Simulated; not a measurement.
# Simulated STM of 1T-TiO2 on Ti(0001), part 2 of 3

What would an STM show on 1T-TiO2 on Ti(0001) at several biases?

Plane-wave DFT, PBE-D3(BJ), built-in PAW (the session's first sound run).

So far, work function, upper face (eV): step 2 (relaxing the slab) 5.24.

### 3. Images and spectra

This step: plane-wave DFT, PBE-D3(BJ), built-in PAW; Tersoff-Hamann images.

In the Tersoff-Hamann model the current follows the density of the states between the Fermi level and the bias, at the tip's place. That density is a faint tail, so the mesh is dense, empty bands are added and converged tightly, and narrow windows give the spectrum.

input.yaml

```yaml
crystal:
  lattice:
    - [2.99, 0.0, 0.0]
    - [-1.495, 2.5894159573, 0.0]
    - [0.0, 0.0, 28.7880921231]
  atoms:
    - { symbol: Ti, position: [0.3333333333, 0.6666666667, 0.2952609698] }
    - { symbol: Ti, position: [0.0, 0.0, 0.3766244721] }
    - { symbol: Ti, position: [0.3333333333, 0.6666666667, 0.4543670298] }
    - { symbol: Ti, position: [0.0, 0.0, 0.5321864191] }
    - { symbol: O, position: [0.0, 0.0, 0.5994375604] }
    - { symbol: Ti, position: [0.3333333333, 0.6666666667, 0.6395464959] }
    - { symbol: O, position: [0.6666666667, 0.3333333333, 0.6716792432] }
kpoints:
  mp_grid: { grid: [24, 24, 1] }
hamiltonian:
  xc: pbe
  dispersion: d3bj
scf:
  occupations: { method: fermi_dirac, width: 0.05 }
  convergence: { dr2_threshold: 1.0e-09 }
  n_extra_bands: 17
efield:
  axis: 3
  dipole_correction: true
  ramp_position: 0.97
  ramp_width: 0.06
output:
  band_densities:
    - { e_range: [-0.2, 0] }
    - { e_range: [-0.7, 0] }
    - { e_range: [-1.5, 0] }
    - { e_range: [0, 0.2] }
    - { e_range: [0, 0.7] }
    - { e_range: [0, 1.5] }
    - { e_range: [-2.0, -1.8] }
    - { e_range: [-1.8, -1.6] }
    - { e_range: [-1.6, -1.4] }
    - { e_range: [-1.4, -1.2] }
    - { e_range: [-1.2, -1.0] }
    - { e_range: [-1.0, -0.8] }
    - { e_range: [-0.8, -0.6] }
    - { e_range: [-0.6, -0.4] }
    - { e_range: [-0.4, -0.2] }
    - { e_range: [0.2, 0.4] }
    - { e_range: [0.4, 0.6] }
    - { e_range: [0.6, 0.8] }
    - { e_range: [0.8, 1.0] }
    - { e_range: [1.0, 1.2] }
    - { e_range: [1.2, 1.4] }
    - { e_range: [1.4, 1.6] }
    - { e_range: [1.6, 1.8] }
    - { e_range: [1.8, 2.0] }
  band_residual_tolerance: 0.0001
  dos: { projected: true, e_range: [-5, 4] }
  write_potential: true
  write_density: true
  volumetric_format: npy
```

Command:

```sh
dft run input.yaml --threads 4 --pin off --max-ram 6144MiB --backend cpu --events-out ev --progress --plain --runs-dir out
```

Numbers of over 12 decimals in the logs are rounded to 6 here.

The log of the run:

```text
[...]
Crystal: 7 atoms, lattice volume = 222.888 Å³
Basis set: ecut = 420 eV, 4237 PW (Γ)
Bands: 53, of which v1, the nominal top of the filled ones, is band 36 counted from 1 (35 counted from 0)
Symmetry: 6 space group operations
[...]
k-points: 61 of 576 (time reversal used)
[...]
SCF iter   1: F=—  HF=-13638.690724 eV  |F-HF|=—  |Δ(HF+E_count)|=         —  Δρ=1.20e-2  dr2=3.02e0  ethr=1.77e-3  p=-0.047 e·Å  D=-3.84e-2 V/Å  ΔV_dip=1.11 eV  dr2_dipole=3.14e-1  V_vac-E_F(+/−)=5.11/4.01 eV  ⟨swp⟩=6.8  Hψ=13580  notcnv=0  defer=53
[...]
SCF iter  12: F=-13638.639428 eV  HF=-13638.639428 eV  |F-HF|=8.73e-11  |Δ(HF+E_count)|=  7.13e-10  Δρ=2.85e-7  dr2=3.29e-10  ethr=1.39e-12  p=-0.037 e·Å  D=-3.03e-2 V/Å  ΔV_dip=0.87 eV  dr2_dipole=1.69e-11  V_vac-E_F(+/−)=5.26/4.39 eV  ⟨swp⟩=12.6  Hψ=11734  notcnv=0
SCF 1 converged in 12 iterations: F = -13638.639428 eV  dr2 = 3.29e-10
[...]
NSCF: frozen V_eff on 19 k-points
efield: sawtooth ramp at fractional position 0.9700 (kept from the solve that this one continues, or follows in the run), width 0.0600; the density the first Hamiltonian is built on has a dipole p = -0.037 e·Å; the dipole correction subtracts the counter field D = -3.03e-2 V/Å, which shifts the + side's vacuum level by +0.87 eV against the − side's; the planar-averaged density in the ramp window peaks in size at 5.6e-6 e/Å³
[...]
SCF converged after 12 iterations
Free energy (F): -13638.639428 eV
[...]
Internal energy: -13638.537833 eV  (E = F + TS)
E sigma→0 (E₀):  -13638.588631 eV
Entropy (-TS):   -0.101595 eV (-14.514 meV/atom)
Fermi energy:    3.261369 eV
Dipole field:    D = -0.030317 V/Å  (p = -0.037343 e·Å, saw-weighted, corrected)
Work function:   Φ+ = 5.2613 eV   Φ− = 4.3886 eV
[...]
--- Band table (eV; the first three rows and the last of 61) ---
  k-point 0: bands = [... 32 lower, 3.2226, 3.3949, 3.3949, 3.5715, 3.7681, 3.7681, 3.9019, 3.9019, ... 13 higher]
  k-point 1: bands = [... 32 lower, 3.2153, 3.3834, 3.4239, 3.5411, 3.7285, 3.7928, 3.8157, 3.8987, ... 13 higher]
  k-point 2: bands = [... 32 lower, 3.1754, 3.3452, 3.4653, 3.5048, 3.5670, 3.7247, 3.7887, 3.8638, ... 13 higher]
  k-point 60: bands = [... 32 lower, 2.0337, 2.5674, 2.7006, 3.1500, 3.2283, 3.3609, 3.4550, 3.5542, ... 13 higher]
--- Band densities, each state counted as filled ---
  window                                       electrons  max residual (eV)  cut levels
  e_range: [-0.2, 0]                            2.611111             5.2e-6           0
  e_range: [-0.7, 0]                            4.875000             5.2e-6           0
  e_range: [-1.5, 0]                            9.100694             5.2e-6           0
  e_range: [0, 0.2]                             2.083333             1.4e-5           0
  e_range: [0, 0.7]                             7.138889             3.1e-5           0
  e_range: [0, 1.5]                            18.031250             3.1e-5           0
  e_range: [-2, -1.8]                           1.031250             3.3e-6           0
  e_range: [-1.8, -1.6]                         1.312500             4.0e-6           0
  e_range: [-1.6, -1.4]                         0.576389             3.2e-6           0
  e_range: [-1.4, -1.2]                         1.052083             3.7e-6           0
  e_range: [-1.2, -1]                           0.729167             3.3e-6           0
  e_range: [-1, -0.8]                           0.947917             3.8e-6           0
  e_range: [-0.8, -0.6]                         2.246528             4.3e-6           0
  e_range: [-0.6, -0.4]                         0.736111             4.0e-6           0
  e_range: [-0.4, -0.2]                         0.562500             3.6e-6           0
  e_range: [0.2, 0.4]                           2.006944             2.3e-5           0
  e_range: [0.4, 0.6]                           2.121528             3.0e-5           0
  e_range: [0.6, 0.8]                           1.940972             3.1e-5           0
  e_range: [0.8, 1]                             3.145833             2.8e-5           0
  e_range: [1, 1.2]                             2.767361             3.1e-5           0
  e_range: [1.2, 1.4]                           3.194444             1.8e-5           0
  e_range: [1.4, 1.6]                           1.562500             2.1e-5           0
  e_range: [1.6, 1.8]                           0.996528             1.9e-5           0
  e_range: [1.8, 2]                             1.454861             2.0e-5           0
```

It took 36 s on 4 threads of Arm Neoverse V1, shared host; peak memory 1.1 GiB; 2.3 min of CPU time.

Numbers from this step:

```
energy at zero smearing        : -13638.5886 eV
work function, upper face      : 5.261 eV
work function, lower face      : 4.389 eV
dipole along the normal        : -0.03734 e·Å
decay constant at -0.2 V       : 1.445 Å⁻¹
decay constant at -0.7 V       : 1.433 Å⁻¹
decay constant at -1.5 V       : 1.435 Å⁻¹
decay constant at +0.2 V       : 1.325 Å⁻¹
decay constant at +0.7 V       : 1.275 Å⁻¹
decay constant at +1.5 V       : 1.193 Å⁻¹
step between the vacuum levels : 0.8728 eV
```

Tip height over the top atom over a1 and a2. Constant current at the density 2.347e-06 e/Å^3, sample bias +0.2 V.

Ten even steps from '_' (2.94 Å) to '@' (3.04 Å):
```
____..::--==++**########**++==--::..____
__..::--==++**##%%%%%%##**++==--::..____
..::--==++**##%%%%%%%%##**++==--::......
::--==++**##%%@@@@@@%%##**++==--::::..::
--==++**##%%@@@@@@@@%%##**++==----::::--
==++**##%%@@@@@@@@@@%%##**++====------==
****##%%@@@@@@@@@@@@%%##****++========++
**##%%%%@@@@@@@@@@%%%%##****++++++++++**
####%%%%@@@@@@@@%%%%####****++++++++****
####%%%%%%%%%%%%%%######**************##
######################****************##
****************************************
**++++++++++++**************************
==============++++++**************++++++
------------====++++************++++====
::::::::::----==++++**********++++==----
........::::--==++++********++++==--::::
______....::--==++**********++==--::....
______..::--==++****####****++==--::..__
______..::--==****######****==--::..____
```
Columns: a1 from 0 to 0.95; rows upwards: a2 from 0 to 0.95.

Tip height over the top atom over a1 and a2. Constant current at the density 4.037e-08 e/Å^3, sample bias +0.7 V.

Values in Å, 12 rows by 16 columns, each cell a mean:
```
5.002 5.001 5.001 5.001 5.001 5.002 5.002 5.002 5.002 5.002 5.001 5.001 5.001 5.001 5.001 5.002
5.001 5.001 5.001 5.002 5.003 5.004 5.004 5.004 5.004 5.003 5.002 5.002 5.001 5.001 5.001 5.001
5.000 5.001 5.002 5.003 5.005 5.006 5.007 5.006 5.005 5.004 5.002 5.001 5.000 4.999 4.999 4.999
4.999 5.002 5.003 5.005 5.007 5.007 5.007 5.006 5.004 5.003 5.001 4.999 4.998 4.998 4.998 4.998
4.999 5.002 5.004 5.006 5.007 5.007 5.006 5.005 5.002 5.000 4.998 4.997 4.996 4.996 4.997 4.998
4.999 5.002 5.004 5.005 5.005 5.005 5.004 5.002 5.000 4.998 4.997 4.996 4.995 4.995 4.996 4.998
4.999 5.002 5.003 5.004 5.004 5.003 5.001 4.999 4.997 4.996 4.995 4.995 4.995 4.995 4.996 4.998
4.999 5.001 5.002 5.002 5.002 5.000 4.998 4.997 4.996 4.995 4.995 4.995 4.995 4.995 4.996 4.998
5.000 5.001 5.001 5.001 5.000 4.998 4.997 4.996 4.995 4.995 4.995 4.995 4.995 4.995 4.997 4.998
5.001 5.001 5.001 5.000 4.999 4.998 4.996 4.996 4.995 4.995 4.995 4.995 4.996 4.997 4.998 4.999
5.001 5.001 5.001 5.000 4.999 4.998 4.997 4.997 4.996 4.996 4.997 4.997 4.997 4.998 5.000 5.001
5.002 5.002 5.001 5.000 4.999 4.999 4.999 4.999 4.999 4.999 4.999 4.999 4.999 5.000 5.001 5.001
```
Columns: a1 from 0 to 0.95; rows upwards: a2 from 0 to 0.95.

Tip height over the top atom over a1 and a2. Constant current at the density 2.504e-05 e/Å^3, sample bias +1.5 V.

Ten even steps from '_' (2.88 Å) to '@' (3.11 Å):
```
____....::--====++++++++====--::....____
__....::::----==========----::::....____
....::::::------====------::::::........
::::::::------------------::::::::::::::
----------------------------------------
====----------------------==============
++====----------------====++++++****++++
++++====----------====++++****######****
**++====--------====++****####%%%%####**
**++==----------==++**####%%%%%%%%%%####
**++==--------==++**##%%%%@@@@@@@@%%%%##
++==----------==++**##%%@@@@@@@@@@%%##**
++==--::::--==++**##%%@@@@@@@@@@@@%%##**
==--::::::--==++**##%%@@@@@@@@@@%%##**++
--::::::::--==++##%%%%@@@@@@@@%%%%##++==
::......::--==**##%%%%@@@@@@%%%%##**==--
........::--==**####%%%%%%%%####**==--::
______..::--==++**####%%####**++==--::..
______..::--==++****####****++==--::..__
______..::--==++++******++++==--::..____
```
Columns: a1 from 0 to 0.95; rows upwards: a2 from 0 to 0.95.

Tip height over the top atom over a1 and a2. Constant current at the density 1.801e-08 e/Å^3, sample bias -0.7 V.

Ten even steps from '_' (4.951 Å) to '@' (5.030 Å):
```
@@@@%%%%##**++====----====++**##%%%%@@@@
@@%%%%##**++==----::----==++**##%%%%@@@@
%%%%##**++----::....::----++**##%%%%@@@@
%%##**++--::..........::--++**##%%%%%%%%
##**++--::..________..::--++**##%%%%%%%%
**++==--..__________..--==++**####%%####
++==--::..________..::--==++**########**
++==--....______....--==++**##########**
==--::....____....::--==++**########**++
==----::......::----==++**##########**++
====----::::----====++**####%%%%####**++
++====------====++++**####%%%%%%####**++
++++++++++++++++****####%%%%%%%%####****
****************######%%%%%%%%%%######**
######################%%%%%%%%##########
%%%%%%%%%%%%##########################%%
%%%%%%%%%%%%%%####################%%%%%%
@@@@@@@@%%%%######**********######%%%%@@
@@@@@@@@%%%%##****++++++++****##%%%%@@@@
@@@@@@%%%%##**++++======++++**##%%%%@@@@
```
Columns: a1 from 0 to 0.95; rows upwards: a2 from 0 to 0.95.

Density over a1 and a2. Constant height 5 Å over the top atom, sample bias -0.7 V.

Ten even steps from '0' (1.58 × 1e-8 e/Å³) to '9' (1.96 × 1e-8 e/Å³):
```
99887654333345678899
98875433222334578899
88754322112234578899
77543211011234577888
76432100001234677887
65321000001235677777
54321000012345677776
43210000012346677766
43211001123456777765
43221112234567777765
43322223345677777765
44333334456777877765
55444455667778877766
66555666677788877766
77777777777777777777
78887777777777777777
88888877777777777788
99998877666666677889
99998776655556677899
99987765444445677899
```
Columns: a1 from 0 to 0.95; rows upwards: a2 from 0 to 0.95.

Local density of states 4 A over the top atom against energy, zero at the Fermi level; values in e/(Å³ eV):

```csv
energy (eV),mean over the cell,over O (atom 7),over Ti (atom 6)
-1.90,1.2e-8,1.5e-8,1.1e-8
-1.70,1.5e-8,1.9e-8,1.2e-8
-1.50,4.8e-9,6.7e-9,3.3e-9
-1.30,3.1e-9,4.8e-9,1.8e-9
-1.10,3.0e-9,4.9e-9,1.9e-9
-0.90,1.4e-8,1.8e-8,9.6e-9
-0.70,5.3e-8,5.8e-8,4.9e-8
-0.50,5.9e-8,6.3e-8,5.8e-8
-0.30,5.1e-8,5.3e-8,5.0e-8
-0.10,1.4e-6,1.6e-6,1.1e-6
0.10,8.1e-7,7.9e-7,8.4e-7
0.30,9.2e-7,8.5e-7,1.0e-6
0.50,4.5e-7,4.3e-7,4.9e-7
0.70,6.6e-7,7.0e-7,6.4e-7
0.90,1.1e-6,1.3e-6,1.1e-6
1.10,1.9e-6,2.0e-6,1.9e-6
1.30,2.4e-6,3.3e-6,1.9e-6
1.50,5.8e-6,6.2e-6,5.5e-6
1.70,4.1e-7,4.3e-7,3.8e-7
1.90,2.0e-7,2.7e-7,1.5e-7
```

States from -0.7 to 0 eV. The planar mean of the window's density by height over the top atom:

```csv
height over the top atom (Å),planar mean of the window's density (e/Å³)
1.50,4.9e-4
1.75,2.3e-4
2.00,1.1e-4
2.25,5.0e-5
2.50,2.4e-5
2.75,1.2e-5
3.00,5.5e-6
3.25,2.7e-6
3.50,1.3e-6
3.75,6.3e-7
4.00,3.1e-7
4.25,1.5e-7
4.50,7.3e-8
4.75,3.6e-8
5.00,1.8e-8
5.25,9.0e-9
5.50,4.5e-9
5.75,2.3e-9
6.00,1.1e-9
6.25,5.9e-10
6.50,3.1e-10
6.75,1.8e-10
7.00,1.1e-10
7.25,9.3e-11
```

Projected DOS per atom over height of the atomic layer and energy from the Fermi level. Layers: Ti Ti Ti Ti O Ti O from below.

Ten even steps from '_' (0.0 states/eV) to '@' (5.7 states/eV), each cell a mean:
```
--::..::______
--::..::______
--::::::__..__
------==__@@__
--====++__==__
==::----__::__
==::::--__==__
==::::--__--__
::......______
--==--::______
::......______
..::::..______
..::::::______
....::..______
__......______
______________
______________
______________
______________
________..__--
________..__++
________..__==
```
Columns: height of the atomic layer (Å) from 8.5 to 19.3 (not evenly spaced); rows upwards: energy from the Fermi level (eV) from -4.97 to 2.38.

Band density in the ca plane at fractional y = 0.000, with atoms of Ti and O within 0.2 Å of it.

Values in Å⁻³, 5 rows by 16 columns, each cell a mean:
```
0.02 0.02 0.08 0.04 0.01 0.01 0.06 0.13 0.01 0.01 0.01 0.00 0.00 0.00 0.00 0.00
0.03 0.01 0.01 0.02 0.01 0.01 0.02 0.03 0.01 0.01 0.02 0.01 0.00 0.00 0.00 0.00
0.03 0.01 0.01 0.01 0.01 0.02 0.01 0.02 0.01 0.02 0.02 0.01 0.00 0.00 0.00 0.00
0.03 0.01 0.02 0.02 0.01 0.01 0.03 0.05 0.01 0.01 0.02 0.00 0.00 0.00 0.00 0.00
0.02 0.02 0.12 0.05 0.01 0.01 0.07 0.18 0.02 0.02 0.01 0.00 0.00 0.00 0.00 0.00
```
Columns run along c (16.0 Å, from fractional 0.29 to 0.84 of the cell), rows up along a (3.0 Å). Atoms in or near the plane, at fractional coordinates: Ti at (0.38, 0.00), Ti at (0.53, 0.00), O at (0.60, 0.00).

Band density in the ca plane at fractional y = 0.000, with atoms of Ti and O within 0.2 Å of it.

Ten steps, logarithmic in the rise over the least value, from '0' (0.00 Å⁻³) to '9' (0.43 Å⁻³), each cell a mean:
```
55555689865555555679974244222210000000000000
55544567654455555567753122223320000000000000
65544444444455544445543212344322100000000000
66544434444455544334443212454232210000000000
65544444444455544444443212444322100000000000
55544455554455554456653112233321000000000000
55555578765455555578863233223320000000000000
55555699965555555689984345212210000000000000
```
Columns run along c (16.0 Å, from fractional 0.29 to 0.84 of the cell), rows up along a (3.0 Å). Atoms in or near the plane, at fractional coordinates: Ti at (0.38, 0.00), Ti at (0.53, 0.00), O at (0.60, 0.00).

Band density in the ca plane at fractional y = 0.000, with atoms of Ti and O within 0.2 Å of it.

Ten steps, logarithmic in the rise over the least value, from '0' (0.00 × 1e-1 Å⁻³) to '9' (9.36 × 1e-1 Å⁻³), each cell a mean:
```
55555689865555555579973233211110000000000000
55554567654455555567752112112210000000000000
55544455544445544445542111222211000000000000
65444444444445544444432111333121100000000000
55544444444445544444432111232111100000000000
55544456544455554456642111122210000000000000
55555578765555555568863123212110000000000000
55555799975555555579973244211110000000000000
```
Columns run along c (16.0 Å, from fractional 0.29 to 0.84 of the cell), rows up along a (3.0 Å). Atoms in or near the plane, at fractional coordinates: Ti at (0.38, 0.00), Ti at (0.53, 0.00), O at (0.60, 0.00).

By hand: a state at energy E under a flat barrier decays with κ = 0.512 √(barrier in eV) Å⁻¹. For the window at +0.2 V the mean barrier is 5.26 − (+0.10) = 5.16 eV, so κ = 1.16 Å⁻¹ for states at the zone centre; the fit gives 1.33 Å⁻¹. It is larger, as for states with momentum along the surface, which decay faster.

Over the biases and setpoints the corrugation runs from 0.0068 to 0.23 Å.

[end of part 2 of 3]

[Logs are printed without paths, hosts, clocks, repeated set-up lines and the standing remarks that a program may print on its own settings, such as how far it seeks lower states.]

[Hosts, paths, dates, database ids (printed as entryN), source tags and the programs' standing remarks are cut or masked in the printed files.]
